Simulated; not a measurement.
# Which site? C in place of N in random wurtzite alloy of AlN and GaN (72 atoms), part 2 of 3

At which site of random wurtzite alloy of AlN and GaN (72 atoms) does C in place of N cost least, and what about the site decides it?

Kohn-Sham DFT, PBE, PAW (set soft_2), plane waves.

The cell: 27 Al, 36 N and 9 Ga. Sampling is at Γ alone, for a cell whose shortest periodic width is 8 Å.

So far. Step 2 (Single point at the start): The r.m.s. force at the start is 0.54 eV/Å. Step 3 (Relaxation): The relaxation converged after 4 steps, 1.40 eV below its start, with a largest force component of 0.042 eV/Å.

### 4. Single point at the relaxed geometry

One more single point at the end of the walk gives the fuller output and checks the residual forces.

Input file input.yaml:

```yaml
crystal:
  lattice:
    - [9.3939, 0.0, 0.0]
    - [-4.69695, 8.13536, 0.0]
    - [0.0, 0.0, 10.0656]
  atoms:
    - { symbol: Al, position: [0.00279, 0.0012, 0.0001] }
    - { symbol: "N", position: [0.11143, 0.22326, 0.05688] }
    - { symbol: Al, position: [0.11287, 0.22388, 0.24634] }
    - { symbol: "N", position: [0.00698, 0.00432, 0.30458] }
    - { symbol: Ga, position: [0.00189, 0.00025, 0.49887] }
    - { symbol: "N", position: [0.11161, 0.22322, 0.56665] }
    [... 60 atom lines left out ...]
    - { symbol: Ga, position: [0.77737, 0.88806, 0.25011] }
    - { symbol: "N", position: [0.66326, 0.66074, 0.31127] }
    - { symbol: Al, position: [0.666, 0.66542, 0.50044] }
    - { symbol: "N", position: [0.7733, 0.88706, 0.55318] }
    - { symbol: Ga, position: [0.77961, 0.8894, 0.74745] }
    - { symbol: "N", position: [0.66391, 0.66105, 0.80467] }
kpoints:
  mp_grid: { grid: [1, 1, 1] }
hamiltonian:
  xc: pbe
scf:
  occupations: { method: gaussian, width: 0.05 }
output:
  forces: true
  stress: true
  populations: true
  dos:
    method: { smearing: { sigma: 0.08 } }
    de: 0.1
    projected: { site_lists: { Al: [Al], Ga: [Ga], "N": ["N"] } }
  eigenvalues: true
  write_density: true
  write_potential: true
  volumetric_format: npy
```

Run with:

```bash
dft run input.yaml --threads 4 --pin off --max-ram 8192MiB --backend cpu --events-out ev --progress --plain --runs-dir out
```

Numbers of over 12 decimals in the logs are rounded to 6 here.

What it wrote:

```text
[...]
Crystal: 72 atoms, lattice volume = 769.241 Å³
Basis set: ecut = 420 eV, 14937 PW (Γ), exchange–correlation on 128×128×144 points (8 copies of the dense FFT grid, shifted against one another)
Bands: 261, of which v1, the nominal top of the filled ones, is band 189 counted from 1 (188 counted from 0)
Symmetry: 1 space group operations
[...]
k-points: 1
[...]
SCF iter   1: F=—  HF=-62461.794469 eV  |F-HF|=—  |Δ(HF+E_count)|=         —  Δρ=4.25e-3  dr2=1.42e-1  ethr=1.77e-3  ⟨swp⟩=6.0  Hψ=1038  notcnv=0  defer=55
[...]
SCF iter   8: F=-62461.759105 eV  HF=-62461.759105 eV  |F-HF|=5.97e-9  |Δ(HF+E_count)|=   1.24e-7  Δρ=2.11e-6  dr2=3.65e-8  ethr=2.65e-11  ⟨swp⟩=19.0  Hψ=2162  notcnv=0
SCF 1 converged in 8 iterations: F = -62461.759105 eV  dr2 = 3.65e-8
[...]
SCF converged after 8 iterations
Free energy (F): -62461.759105 eV
[...]
Internal energy: -62461.759105 eV  (E = F + TS)
E sigma→0 (E₀):  -62461.759105 eV
Fermi energy:    9.646357 eV
[...]
--- Forces (eV/Å), atoms counted from 1 ---
  atom   1  Al     0.02796553     0.01742810     0.02041563
  atom   2  N     -0.01327440    -0.01842840    -0.00309409
  atom   3  Al     0.00750700     0.01646116    -0.01486955
  atom   4  N     -0.00309561    -0.01030620     0.01048575
  atom   5  Ga     0.00460371     0.02905627     0.00112165
  atom   6  N      0.00095553    -0.02485848     0.00087570
  atom   7  Al     0.00244520     0.01884620     0.04188837
  atom   8  N     -0.01394267    -0.01459976    -0.00800758
  atom   9  Al     0.00615055     0.00101023    -0.02015692
  atom  10  N     -0.00708344     0.00337277     0.00251706
  atom  11  Al     0.01850249     0.00130676    -0.00189062
  atom  12  N      0.01113404     0.01054837    -0.01369698
  atom  13  Ga     0.01713461    -0.00562200     0.02515499
  atom  14  N     -0.00786648     0.00968542    -0.01212293
[...]
atom  71  Ga     0.00541837     0.00945594     0.00475742
  atom  72  N      0.00864533     0.01458974     0.00215766
  max |Σ_I F_I| component: 1.73e-4 eV/Å
--- Stress (GPa, compression-positive) ---
        4.955524      -0.025376       0.007205
       -0.025372       4.943544      -0.014183
        0.007204      -0.014189       3.229061
  P = ⅓ Tr σ = 4.3760 GPa (43.760 kbar)
--- Band table (eV) ---
[...]
--- Löwdin populations: 72 sites ---
  site symbol       q [e]
     0     Al      1.8731
     1      N      6.0447
     2     Al      1.8701
[...]
71      N      5.9058
  spilling = 0.005525 (of n_electrons = 378.000000)
```

The job ended after 7.8 s (4 threads of Intel Xeon Platinum 8175M at 2.50GHz (Skylake/Cascade Lake), shared host; peak memory 1 GiB; 27 s of CPU time).

The run gave:

* free energy: -62461.7591 eV
* free energy per atom: -867.5244 eV/atom
* SCF cycles: 8
* pressure: 4.376 GPa
* r.m.s. force component: 0.01328 eV/Å
* longest force: 0.04694 eV/Å
* Fermi energy: 9.646 eV
* gap (highest filled to lowest empty level): 3.484 eV
* spilling of the projection: 0.005525

Löwdin charges by element (they lack the spilled electrons, 0.029 e an atom on average):

| element | coordination | atoms | mean charge (e) | spread | least | most |
| --- | --- | --- | --- | --- | --- | --- |
| Al | all | 27 | 1.12 | 0.0062 | 1.11 | 1.14 |
| Ga | all | 9 | 0.766 | 0.0054 | 0.758 | 0.774 |
| N | all | 36 | -0.974 | 0.0635 | -1.05 | -0.830 |

Charge against the make-up of the first shell:

| Al neighbours of N | atoms | mean charge (e) |
| --- | --- | --- |
| 1 | 3 | -0.832 |
| 2 | 6 | -0.906 |
| 3 | 15 | -0.975 |
| 4 | 12 | -1.04 |

States in the cell by windows of 1 eV, zero at the Fermi level; the larger projections on atomic orbitals stand beside the total:

| from (eV) | to (eV) | total | N p | Al p | Ga p | Al s | N s | Ga d |
| --- | --- | --- | --- | --- | --- | --- | --- | --- |
| -18 | -17 | 2.0 | 0.0 | 0.0 | 0.0 | 0.7 | 1.0 | 0.0 |
| -17 | -16 | 18.9 | 0.1 | 2.2 | 1.6 | 1.5 | 8.1 | 4.7 |
| -16 | -15 | 39.1 | 0.3 | 6.0 | 1.1 | 1.7 | 16.6 | 12.7 |
| -15 | -14 | 76.1 | 0.9 | 4.1 | 0.5 | 0.8 | 10.2 | 59.1 |
| -14 | -13 | 26.0 | 0.3 | 2.1 | 1.6 | 0.4 | 9.3 | 12.1 |
| -13 | -12 | 0.1 | 0.0 | 0.0 | 0.0 | 0.0 | 0.0 | 0.0 |
| -12 | -9 | 0.0 | 0.0 | 0.0 | 0.0 | 0.0 | 0.0 | 0.0 |
| -9 | -8 | 1.9 | 1.0 | 0.3 | 0.1 | 0.1 | 0.0 | 0.0 |
| -8 | -7 | 10.9 | 6.2 | 0.5 | 0.2 | 0.5 | 0.6 | 0.1 |
| -7 | -6 | 49.3 | 30.8 | 6.7 | 2.4 | 5.5 | 2.1 | 0.2 |
| -6 | -5 | 31.6 | 21.3 | 3.3 | 1.2 | 3.0 | 1.8 | 0.2 |
| -5 | -4 | 12.4 | 9.5 | 1.6 | 0.6 | 0.3 | 0.0 | 0.1 |
| -4 | -3 | 58.0 | 47.7 | 6.3 | 2.3 | 0.4 | 0.4 | 0.3 |
| -3 | -2 | 46.0 | 40.9 | 2.4 | 1.5 | 0.2 | 0.0 | 0.3 |
| -2 | -1 | 6.0 | 5.7 | 0.0 | 0.1 | 0.0 | 0.0 | 0.1 |
| -1 | 1 | 0.0 | 0.0 | 0.0 | 0.0 | 0.0 | 0.0 | 0.0 |
| 1 | 2 | 2.0 | 0.1 | 0.0 | 0.0 | 0.6 | 0.9 | 0.0 |
| 2 | 3 | 0.0 | 0.0 | 0.0 | 0.0 | 0.0 | 0.0 | 0.0 |
| 3 | 4 | 26.3 | 2.6 | 9.4 | 3.4 | 0.8 | 4.8 | 0.0 |
| 4 | 5 | 30.5 | 2.9 | 11.1 | 3.6 | 2.2 | 5.6 | 0.0 |

The curve was stored every 0.10 eV, coarse against its broadening of 0.08 eV, so these counts are rough.

The levels nearest the highest filled one (over half full), pooled over k-points and spins:

| level less the highest filled one (eV) | occupation |
| --- | --- |
| -0.510 | 2 |
| -0.448 | 2 |
| -0.400 | 2 |
| -0.138 | 2 |
| -0.128 | 2 |
| 0 | 2 |
| 3.48 | 0 |
| 4.99 | 0 |
| 5.02 | 0 |
| 5.32 | 0 |
| 5.35 | 0 |
| 5.37 | 0 |

Electrostatic potential energy in the ac plane at fractional y = 0.000, with atoms of Al and N and Ga within 0.2 Å of it. With pseudopotentials it is smooth inside the atoms' cores, unlike the true potential.

Ten even steps from '0' (-42 eV) to '9' (11 eV), each cell a mean:
```
86799976776899965556899867
67899997677999986668999987
78999998779999998789999998
14899995117999994138999982
01798883005988981007988970
36887887448877885248877885
99987899999987899999877899
99999999999999999999999999
99999999999999999999999999
78999998778999998789999998
55799986666899976667999975
55699976886799867876899855
55699976776899977876899865
66899987667999987678999976
78999999779999998789999998
14999995116999983038999983
01798883004988971017988960
25887887337877885358877884
99987899999988899999888999
99999999999999999999999999
99999999999999999999999999
78999998778999998789999998
66799986666899975557999976
87799977886799865556899868
```
Columns run along a (9.4 Å; values clipped at the 3rd and 97th percentile), rows up along c (10.1 Å). Atoms in or near the plane, at fractional coordinates: Al at (0.00, 0.00), N at (0.01, 0.30), Ga at (0.00, 0.50), N at (0.01, 0.81), Al at (0.33, 0.00), N at (0.33, 0.31), Al at (0.33, 0.50), N at (0.33, 0.81), Ga at (0.67, 0.00), N at (0.66, 0.31), Al at (0.67, 0.50), N at (0.67, 0.81).

Valence density in the ac plane at fractional y = 0.000, with atoms of Al and N and Ga within 0.2 Å of it. It is the smooth field of the valence electrons, not physical close to the nuclei.

Ten steps, logarithmic in the rise over the least value, from '_' (0 e/Å³) to '@' (34 e/Å³), each cell a mean:
```
______________________________::**%%##::..__________
....__________......__________..::--::..__________..
--::..______..::----..________..::::::..________..::
====::______::--====--..______::======::..____..::==
++==::..__..::==++++--........::==++==--........--==
==--::..____..--==--::........::--==--::........::--
......________........__..........::................
____________________________________________________
____________________________________________________
....__......____________......__________......____..
++--..........________..........______..........::==
@@**::........________........__________........--%%
%%++::________________________________________..--##
--::..__________....____________......__________..::
::::..______..::::::..________..::--::..________..::
==--::______..--====--..____..::==++==::..____..::==
++==::..__..::==++++--::____..--==++==--........--==
==--::..____..--====::..____..::--==--::........::--
::....________........________..........__..........
____________________________________________________
____________________________________________________
______......__________........__......__........____
____..........________..........--++==::..........__
______........________........::##@@%%--........____
```
Columns run along a (9.4 Å), rows up along c (10.1 Å). Atoms in or near the plane, at fractional coordinates: Al at (0.00, 0.00), N at (0.01, 0.30), Ga at (0.00, 0.50), N at (0.01, 0.81), Al at (0.33, 0.00), N at (0.33, 0.31), Al at (0.33, 0.50), N at (0.33, 0.81), Ga at (0.67, 0.00), N at (0.66, 0.31), Al at (0.67, 0.50), N at (0.67, 0.81).

Between filled and empty levels lie 3.48 eV at Γ alone; the mesh holds the band edges only if they fold onto it, so the gap at this level can be narrower or closed, while semilocal functionals tend to narrow gaps against experiment. Mean Löwdin charges: Al +1.12, Ga +0.77, N -0.97 e (they miss 0.55 % of the electrons, so they add up to more than the cell's charge). The charge on N changes by -0.070 e for each Al neighbour that takes the place of another kind, on average. The largest share in the top eV of filled states is N p (92 % of the projected weight), and in the lowest eV of empty states N s (48 % of the projected weight).

### 5. C on a site of N, site N46

The site has 4 bonded neighbours (Al3Ga) at 1.90 Å on average, by cutoffs that count no bonds between two metal atoms or like ions. The change is made in the relaxed cell and the atoms are relaxed again, with spin allowed.

Input file input.yaml:

```yaml
crystal:
  lattice:
    - [9.3939, 0.0, 0.0]
    - [-4.69695, 8.13536, 0.0]
    - [0.0, 0.0, 10.0656]
  atoms:
    [... atom lines 1 to 42 left out ...]
    - { symbol: Al, position: [0.44236, 0.8885, 0.25181] }
    - { symbol: "N", position: [0.33261, 0.66647, 0.30943] }
    - { symbol: Al, position: [0.33314, 0.66748, 0.49918], spin: 0.6 }
    - { symbol: C, position: [0.44342, 0.88889, 0.55295], spin: 0.6 }
    - { symbol: Ga, position: [0.44161, 0.88831, 0.74788], spin: 0.6 }
    - { symbol: "N", position: [0.33091, 0.66213, 0.81256] }
    - { symbol: Ga, position: [0.66521, 0.00057, 0.99871] }
    [... atom lines 50 to 72 left out ...]
magnetization:
  spin_polarized: true
kpoints:
  mp_grid: { grid: [1, 1, 1] }
hamiltonian:
  xc: pbe
scf:
  occupations: { method: fermi_dirac, width: 0.025 }
  lower_state_search: "off"
output:
  forces: true
  eigenvalues: true
relax:
  f_tol: 0.05
  max_steps: 90
```

What it wrote:

```text
[...]
Crystal: 72 atoms, lattice volume = 769.241 Å³
Basis set: ecut = 420 eV, 14937 PW (Γ), exchange–correlation on 128×128×144 points (8 copies of the dense FFT grid, shifted against one another)
Bands: 262, of which v1, the nominal top of the filled ones, is band 189 counted from 1 (188 counted from 0)
Symmetry: 1 space group operations
[...]
k-points: 1
[...]
Starting moments: Σ|m| = 3 μB on 5 of 72 sites
[...]
SCF iter   1: F=—  HF=-62371.431819 eV  |F-HF|=—  |Δ(HF+E_count)|=         —  Δρ=6.96e-2 (↑6.54e-2 ↓6.96e-2)  dr2=1.62e2  dr2_m=9.71e-1  M=0.211 μB ∫|m|=0.459 μB  β_m=0.30  ethr=3.10e-3  ⟨swp⟩=6.0  Hψ=2178  notcnv=0  defer=10
[...]
spin=Collinear: Kerker preconditioning applied to the charge; magnetization (m = ρ↑ − ρ↓) channel mixes plain (no charge-response kernel on spin).
SCF iter   2: F=—  HF=-62341.361718 eV  |F-HF|=—  |Δ(HF+E_count)|=    3.01e1  Δρ=4.18e-2 (↑3.87e-2 ↓4.18e-2)  dr2=6.29e1  dr2_m=4.69e-1  M=0.257 μB ∫|m|=0.433 μB  β_m=0.30  ethr=3.10e-3  ⟨swp⟩=2.0  Hψ=934  notcnv=0  defer=135
[...]
SCF iter   6: F=—  HF=-62324.010056 eV  |F-HF|=—  |Δ(HF+E_count)|=   5.33e-2  Δρ=3.29e-3 (↑3.29e-3 ↓3.10e-3)  dr2=5.06e-1  dr2_m=2.67e-2  M=0.966 μB ∫|m|=0.987 μB  β_m=0.30  ethr=2.53e-4  ⟨swp⟩=3.0  Hψ=731  notcnv=0  defer=134
[...]
spin-set hold released at iteration 6 (site moments contracting): the magnetisation degrees of freedom join the quasi-Newton model from the next iteration; the mixer history was flushed
SCF iter   7: F=—  HF=-62323.996065 eV  |F-HF|=—  |Δ(HF+E_count)|=   1.40e-2  Δρ=2.40e-3 (↑2.40e-3 ↓2.34e-3)  dr2=3.33e-1  dr2_m=1.58e-2  M=0.987 μB ∫|m|=1.013 μB  β_m=0.65  ethr=1.34e-4  ⟨swp⟩=1.0  Hψ=390  notcnv=0  defer=134
[...]
spin=Collinear: Resta preconditioning applied to the charge; magnetization (m = ρ↑ − ρ↓) channel mixes plain (no charge-response kernel on spin).
SCF iter   8: F=—  HF=-62323.955726 eV  |F-HF|=—  |Δ(HF+E_count)|=   4.03e-2  Δρ=1.87e-3 (↑1.00e-3 ↓1.87e-3)  dr2=9.70e-2  dr2_m=4.17e-3  M=0.991 μB ∫|m|=1.045 μB  β_m=0.64  ethr=8.84e-5  ⟨swp⟩=5.0  Hψ=633  notcnv=0  defer=134
[...]
SCF iter  17: F=-62323.946124 eV  HF=-62323.946124 eV  |F-HF|=3.72e-7  |Δ(HF+E_count)|=   3.90e-8  Δρ=9.55e-6 (↑3.06e-6 ↓9.55e-6)  dr2=7.99e-7  dr2_m=1.66e-7  M=0.998 μB ∫|m|=1.084 μB  ethr=8.48e-10  ⟨swp⟩=2.0  Hψ=1542  notcnv=0
SCF 1 converged in 17 iterations: F = -62323.946124 eV  dr2 = 7.99e-7
[...]
relax step   1: F+E_penalty+E_count = -62323.94612395 eV  Δ(F+E_penalty+E_count) = +0.000e0 eV  max|allowed force component| = 1.053e0 eV/Å  Δτ_max = 0.0000 Å  (17 SCF iters, dr2 threshold 6.25e-5 eV, accepted)
[...]
relax step   2: F+E_penalty+E_count = -62324.09721353 eV  Δ(F+E_penalty+E_count) = -1.511e-1 eV  max|allowed force component| = 6.859e-1 eV/Å  Δτ_max = 0.0356 Å  (7 SCF iters, dr2 threshold 6.93e-5 eV, accepted)
[...]
relax step   3: F+E_penalty+E_count = -62324.14992208 eV  Δ(F+E_penalty+E_count) = -5.271e-2 eV  max|allowed force component| = 2.119e-1 eV/Å  Δτ_max = 0.0582 Å  (7 SCF iters, dr2 threshold 2.94e-5 eV, accepted)
[...]
relax step   4: F+E_penalty+E_count = -62324.15891435 eV  Δ(F+E_penalty+E_count) = -8.992e-3 eV  max|allowed force component| = 6.550e-2 eV/Å  Δτ_max = 0.0168 Å  (7 SCF iters, dr2 threshold 4.29e-6 eV, accepted)
[...]
relax step   5: F+E_penalty+E_count = -62324.15948540 eV  Δ(F+E_penalty+E_count) = -5.711e-4 eV  max|allowed force component| = 2.875e-2 eV/Å  Δτ_max = 0.0031 Å  (7 SCF iters, accepted)
SCF converged after 7 iterations
Magnetization: 1.0000 μB (189.0000 up, 188.0000 down)
Absolute magnetization: 1.1235 μB (∫|ρ↑−ρ↓|, with the PAW one-centre terms)
[...]
Per-site moments (μB) at R_I (Å): [(-1.0138362809949488e-5, 0.774034), (-5.850556375063108e-5, 0.781100), (-4.0103183455133916e-5, 0.775320), (0.00496953, 0.776700), (0.00380387, 0.795605), [...]
Free energy (F): -62324.159485 eV
[...]
Internal energy: -62324.159238 eV  (E = F + TS)
E sigma→0 (E₀):  -62324.159362 eV
Entropy (-TS):   -0.000248 eV (-0.003 meV/atom)
Fermi energy:    8.459682 eV
[...]
--- Forces (eV/Å), atoms counted from 1 ---
  atom   1  Al     0.00203871     0.00033494    -0.00111268
  atom   2  N     -0.00001514    -0.00034981    -0.00027603
  atom   3  Al     0.00170014     0.00199378     0.00079218
  atom   4  N     -0.00400966    -0.00129119     0.00223427
  atom   5  Ga     0.00723883     0.00660839    -0.00226800
  atom   6  N     -0.00327843    -0.00336830     0.00027365
  atom   7  Al     0.00133392     0.00115360    -0.00156864
  atom   8  N      0.00033049    -0.00040596     0.00045106
  atom   9  Al     0.00144839     0.00164637    -0.00097322
  atom  10  N     -0.00145823    -0.00011045     0.00182597
  atom  11  Al     0.00172671    -0.00031797    -0.00216110
  atom  12  N     -0.00247200    -0.00306545     0.00055710
  atom  13  Ga     0.00634571     0.00597743     0.00066887
  atom  14  N     -0.00637093    -0.00497479     0.00217605
[...]
atom  71  Ga     0.00007974     0.00084485     0.00110755
  atom  72  N     -0.00022963    -0.00105879     0.00055414
  max |Σ_I F_I| component: 2.90e-5 eV/Å
--- Band table (eV) ---
[...]
--- Relaxed structure (5 steps of the walk, 5 accepted, 0 SCFs on fresh bases) ---
  F+E_penalty+E_count = -62324.15948540 eV   max|allowed force component| = 2.875e-2 eV/Å
  atoms:
    - { symbol: Al, position: [0.00243499, 0.000933948, -0.000384017] }
    - { symbol: N, position: [0.110830, 0.222795, 0.056454] }
    - { symbol: Al, position: [0.112793, 0.223712, 0.245544] }
    - { symbol: N, position: [0.00669784, 0.00415104, 0.304622] }
[...]
- { symbol: N, position: [0.664043, 0.660956, 0.804011] }
```

Run time: 72 s. Hardware: 4 threads; peak memory 1.5 GiB; 4.5 min of CPU time.

The relaxation converged after 5 steps, 0.213 eV below its start, with a largest force component of 0.029 eV/Å.

A closer look about the C atom, after relaxation: 10 atoms, nearest first, numbered in the order of the input, with positions taken from that point.

| atom | x | y | z | distance (Å) | bonds | moment (μB) |
| --- | --- | --- | --- | --- | --- | --- |
| C46 | 0.00 | 0.00 | 0.00 | 0.00 | 4 | 0.32 |
| Al45 | 0.07 | -1.83 | -0.59 | 1.93 | 4 | 0.00 |
| Al29 | -1.55 | 1.00 | -0.59 | 1.94 | 4 | 0.01 |
| Ga47 | -0.02 | 0.00 | 1.95 | 1.95 | 4 | 0.00 |
| Al53 | 1.61 | 0.97 | -0.62 | 1.97 | 4 | 0.02 |
| Al43 | 0.01 | 0.01 | -3.03 | 3.03 | 4 | 0.00 |
| N22 | -3.05 | 0.02 | 0.07 | 3.05 | 4 | 0.06 |
| N14 | -1.52 | -2.64 | 0.07 | 3.05 | 4 | 0.05 |
| N52 | 1.57 | 0.93 | -2.49 | 3.09 | 4 | 0.01 |
| N44 | 0.03 | -1.81 | -2.50 | 3.09 | 4 | 0.01 |

The column of bonds counts only the pairs N-Al within 2.33 Å, N-Ga within 2.38 Å, Al-C within 2.21 Å, Ga-C within 2.22 Å; other neighbours, such as metal atoms beside each other in a compound, aren't counted, and periodic images can show an atom twice.

The largest move is 0.08 Å, by Al29.

(Part 2 of 3 ends here.)

[Logs are printed without paths, hosts, clocks, repeated set-up lines and the standing remarks that a program may print on its own settings, such as how far it seeks lower states.]

[Hosts, paths, dates, database ids (printed as entryN), source tags and the programs' standing remarks are cut or masked in the printed files.]
